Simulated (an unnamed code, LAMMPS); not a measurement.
# A ladder of settings on ionic liquid ethylammonium Br- at 530 K (144 atoms), part 2 of 2

Aim: see how far forces, energy, pressure and gap of ionic liquid ethylammonium Br- at 530 K (144 atoms) move when the settings change, and what each change costs. A setting counts as converged where the r.m.s. difference of forces stays under 1 % of the r.m.s. force.

unnamed code; Kohn-Sham DFT, PBE+D3(BJ), PAW (set soft_2), plane waves.

The cell: 24 C, 12 N, 96 H and 12 Br. The network of contacts between molecules at the start is that of the classical potential that made the cell. The density was typed from a rule of thumb and may lie off the real one at this temperature. Only the Γ point is sampled, in a cell whose shortest periodic width is 12 Å.

So far. Step 6 (Support functions high): Forces differ from the reference by 6.8 meV/Å r.m.s., 0.56 % of their size, within a tolerance of 1 %; the energy by -3.6 meV/atom and the pressure by -0.035 GPa. It took 1.7 min and 18 cycles; the reference's time can't be set against it, since the two runs asked for unlike analyses. Step 7 (Norm-conserving potentials (1240 eV)): Forces differ from the reference by 10 meV/Å r.m.s., 0.85 % of their size; the pressure by -0.032 GPa.

### Step 9. The reference in detail (continued)

Valence density in the bc plane at fractional x = 0.205, with atoms of H and N and C and Br within 0.2 Å of it. It is the smooth field of the valence electrons, not physical close to the nuclei.

Values in e/Å³, 13 rows by 16 columns, each cell a mean:
```
0.3 0.9 0.9 0.6 0.1 0.0 0.0 0.0 0.0 0.5 1.5 1.0 1.4 1.4 0.2 0.0
0.1 0.3 0.4 0.1 0.0 0.0 0.1 0.0 0.0 0.1 0.3 0.2 0.6 1.3 0.2 0.0
0.1 0.1 0.1 0.1 0.0 0.0 0.0 0.0 0.0 0.0 0.0 0.0 0.1 0.1 0.0 0.1
0.3 0.8 1.7 0.4 0.0 0.1 0.1 0.1 0.0 0.0 0.0 0.0 0.0 0.0 0.0 0.2
0.3 1.8 2.6 0.4 0.1 0.5 0.9 0.6 0.1 0.0 0.0 0.0 0.0 0.0 0.1 0.1
0.1 0.2 0.5 0.2 0.1 0.7 0.8 0.9 0.2 0.0 0.0 0.0 0.0 0.0 0.4 0.4
0.0 0.0 0.0 0.0 0.0 0.2 0.4 0.2 0.0 0.0 0.0 0.0 0.0 0.0 0.1 0.1
0.0 0.0 0.0 0.1 0.1 0.0 0.0 0.0 0.0 0.0 0.0 0.0 0.0 0.0 0.0 0.1
0.4 0.1 0.0 0.5 0.9 0.1 0.1 0.0 0.0 0.3 0.4 0.2 0.1 0.1 0.4 0.7
0.7 0.2 0.1 0.1 0.2 0.3 0.3 0.1 0.0 0.2 0.3 0.2 0.1 0.1 0.6 1.1
0.2 0.0 0.1 0.1 0.1 0.6 0.7 0.1 0.0 0.0 0.0 0.0 0.0 0.0 0.2 0.3
0.0 0.1 0.1 0.1 0.0 0.1 0.1 0.0 0.0 0.0 0.2 0.1 0.0 0.0 0.0 0.0
0.2 0.7 0.8 0.3 0.0 0.0 0.0 0.0 0.0 0.1 0.7 0.6 0.4 0.4 0.1 0.0
```
Columns run along b (12.0 Å), rows up along c (12.0 Å). Atoms in or near the plane, at fractional coordinates: H at (0.37, 0.18), H at (0.25, 0.34), N at (0.12, 0.66), H at (0.17, 0.73), C at (0.81, 0.95), H at (0.62, 0.93), H at (0.83, 0.86), Br at (0.13, 0.97), Br at (0.41, 0.59).

Mean Löwdin charges: Br -0.71, C -0.31, H +0.25, N -0.35 e (they miss 1.3 % of the electrons, so they add up to more than the cell's charge). The largest share in the top eV of filled states is Br p (96 % of the projected weight), and in the lowest eV of empty states H s (57 % of the projected weight).

### Step 10. Structure statistics

Bonds and neighbours are counted at the geometry of the runs.

Density 1.44 g/cm³, 12.12 Å³ an atom.

Pair distribution functions g(r), in bins of 0.2 Å:

```
r (Å)  total   H-H    H-C  H-Br    H-N    C-C  C-Br
 0.90   0.84  0.00   0.32  0.00   6.95   0.00  0.00
 1.10   4.82  0.00  14.70  0.00  13.90   0.00  0.00
 1.30   0.12  0.08   0.20  0.00   0.00   0.00  0.00
 1.50   0.90  0.55   0.00  0.00   0.00  11.74  0.00
 1.70   1.17  2.58   0.00  0.00   0.00   0.92  0.00
 1.90   0.82  1.04   1.45  0.00   0.32   0.00  0.00
 2.10   1.50  0.78   3.47  0.39   2.96   0.00  0.00
 2.30   1.19  1.39   1.71  0.46   0.56   0.00  0.00
 2.50   0.84  1.23   0.44  0.65   0.49   0.00  0.00
 2.70   0.67  0.85   0.41  1.08   0.75   0.00  0.00
 2.90   0.81  1.12   0.53  1.29   0.44   0.00  0.00
 3.10   0.65  0.71   0.63  0.94   0.50   0.00  0.00
 3.30   0.81  0.88   0.67  1.38   0.67   0.00  0.00
 3.50   0.84  0.77   0.52  1.87   0.69   0.19  0.58
 3.70   0.81  0.76   0.57  1.73   0.57   0.54  1.74
 3.90   1.01  1.00   0.79  1.46   0.55   1.12  3.13
 4.10   0.98  0.93   0.89  1.05   0.77   1.43  3.30
 4.30   0.91  0.80   0.86  1.14   0.94   0.52  2.59
 4.50   0.99  0.86   0.95  1.38   0.98   0.71  2.03
 4.70   0.85  0.84   0.77  0.90   0.85   0.98  1.64
 4.90   1.09  0.98   1.34  1.08   0.96   2.01  0.60
 5.10   1.04  1.08   0.80  0.96   0.98   1.01  1.84
 5.30   1.00  1.04   0.81  0.96   1.36   1.29  0.69
 5.50   1.10  1.03   1.33  0.81   1.10   1.20  0.72
 5.70   1.06  1.04   1.12  1.06   1.21   0.89  0.52
 5.90   1.15  1.19   1.21  1.02   1.33   1.03  0.62
```

Bonds by pair of elements; cutoffs follow the first minimum of g(r), held within bounds set by covalent radii, and pairs that aren't listed don't count as bonded:

```
pair A-B  cutoff (Å)  bonds  mean length (Å)  spread (Å)  shortest (Å)  B about A  A about B
     H-C        1.34     60             1.09       0.049         0.987      0.625        2.5
     H-N        1.27     36             1.02        0.03         0.972      0.375          3
     C-C        1.85     12             1.52       0.051          1.42          1          1
     C-N        1.79     12             1.48       0.052          1.36        0.5          1
```

How many atoms have how many bonded neighbours:

```
element  mean   0   1   4
     Br     0  12   0   0
      C     4   0   0  24
      H     1   0  96   0
      N     4   0   0  12
```

With the cutoffs above, all C atoms have 4, all H atoms have 1 and all N atoms have 4 bonded neighbours.

A closer look about C122, which bears the longest force: 13 atoms, nearest first, numbered in the order of the input, with positions taken from that point.

```
atom      x      y      z  distance (Å)  bonds  Löwdin charge (e)     Fx     Fy  Fz (eV/Å)
C122   0.00   0.00   0.00          0.00      4              -0.49  -4.96  -4.05       2.28
H126   0.63   0.68  -0.34          0.99      1               0.23   1.77   3.77      -2.68
H125   0.38  -0.95  -0.33          1.08      1               0.21   0.37  -0.69      -0.07
H127  -1.14  -0.08  -0.16          1.15      1               0.19   1.47   0.91      -0.85
C123   0.10   0.11   1.49          1.49      4              -0.12  -0.26  -0.65       2.70
H128  -0.02  -0.87   2.11          2.28      1               0.17   0.15   1.36      -1.15
H129  -0.55   0.86   2.07          2.30      1               0.18   0.60  -0.76      -1.06
N124   1.49   0.55   1.76          2.38      4              -0.35   0.41  -2.40      -0.52
H132   2.14  -0.03   1.15          2.42      1               0.31  -0.12   0.08       0.55
H130   1.67   1.49   1.49          2.69      1               0.35  -0.08   2.17      -0.30
 H31  -1.40   2.30   0.76          2.80      1               0.34   2.16   0.22      -0.52
H131   1.67   0.35   2.76          3.24      1               0.32   0.66   0.11       0.94
  H4  -0.39   0.21  -3.25          3.28      1               0.24  -2.16   0.31       0.70
```

The column of bonds counts only the pairs H-C within 1.34 Å, H-N within 1.27 Å, C-C within 1.85 Å, C-N within 1.79 Å; other neighbours, such as metal atoms beside each other in a compound, aren't counted, and periodic images can show an atom twice.

### Step 11. What came out

```json
{"free energy per atom": "-316.6160 eV/atom", "pressure": "1.876 GPa", "r.m.s. force component": "1.223 eV/Å", "gap (highest filled to lowest empty level)": "3.436 eV", "wall time of the 5 DFT runs": "2.8 min"}
```

**Reading.** No finished run tests a higher cutoff or a denser k-mesh on its own, so convergence there is open. Of the numerical variants, support functions high (0.56 %) stays within 1 % of the reference; cutoff 250 eV (17 %) lies over 1 %. Among the changes of functional, dispersion, potentials or spin set against this reference, functional PBEsol+D3(BJ) moves the forces most, by 127 meV/Å r.m.s. (10 %). At 144 atoms the run with support functions high takes roughly 11 times the time of plane waves (whose run also made extra analyses, so the like-for-like ratio is larger), in 18 SCF cycles against 9. Differences between support functions and plane waves include what basis error the plane-wave run still has.

The highest filled and lowest empty levels differ by 3.44 eV (at Γ alone); a semilocal functional tends to put such gaps too low. In a disordered cell it changes from sample to sample and from frame to frame. With the cutoffs above, all C atoms have 4, all H atoms have 1 and all N atoms have 4 bonded neighbours.

What to keep in mind: The force components of 1.2 eV/Å r.m.s. reflect the temperature of the frame as well as the gap between the generating potential and DFT, above all in bond lengths inside molecules. The pressure of 1.9 GPa is that of one thermal frame, in which the classical model's bond lengths enter as well as the volume, without the kinetic term and with the strain of bonds inside molecules.

Measured cost of this study's runs, whether or not they are used above (H8C2BrN, 144 atoms), on shared hosts:

| program | run | level | k-mesh | cutoff | hardware | wall time |
| --- | --- | --- | --- | --- | --- | --- |
| unnamed code | SCF and DOS | PBE+D3(BJ) | 1×1×1 | 420 eV | 8 threads of Arm Neoverse V2 | 9.7 s |
| unnamed code | SCF and DOS (altered settings) | PBE+D3(BJ) | 1×1×1 | 250 eV | 8 threads of Arm Neoverse V2 | 5.1 s |
| unnamed code | SCF and DOS | PBEsol+D3(BJ) | 1×1×1 | 420 eV | 8 threads of Arm Neoverse V2 | 9.2 s |
| unnamed code | SCF and DOS | PBE+D3(BJ), high-accuracy support functions | 1×1×1 | 420 eV | 8 threads of Arm Neoverse V2 | 1.7 min |
| unnamed code | SCF and DOS | PBE+D3(BJ) | 1×1×1 | 1240 eV | 8 threads of Arm Neoverse V2 | 40 s |

[Logs are printed without paths, hosts, clocks, repeated set-up lines and the standing remarks that a program may print on its own settings, such as how far it seeks lower states.]

[Hosts, paths, dates, database ids (printed as entryN), source tags and the programs' standing remarks are cut or masked in the printed files.]
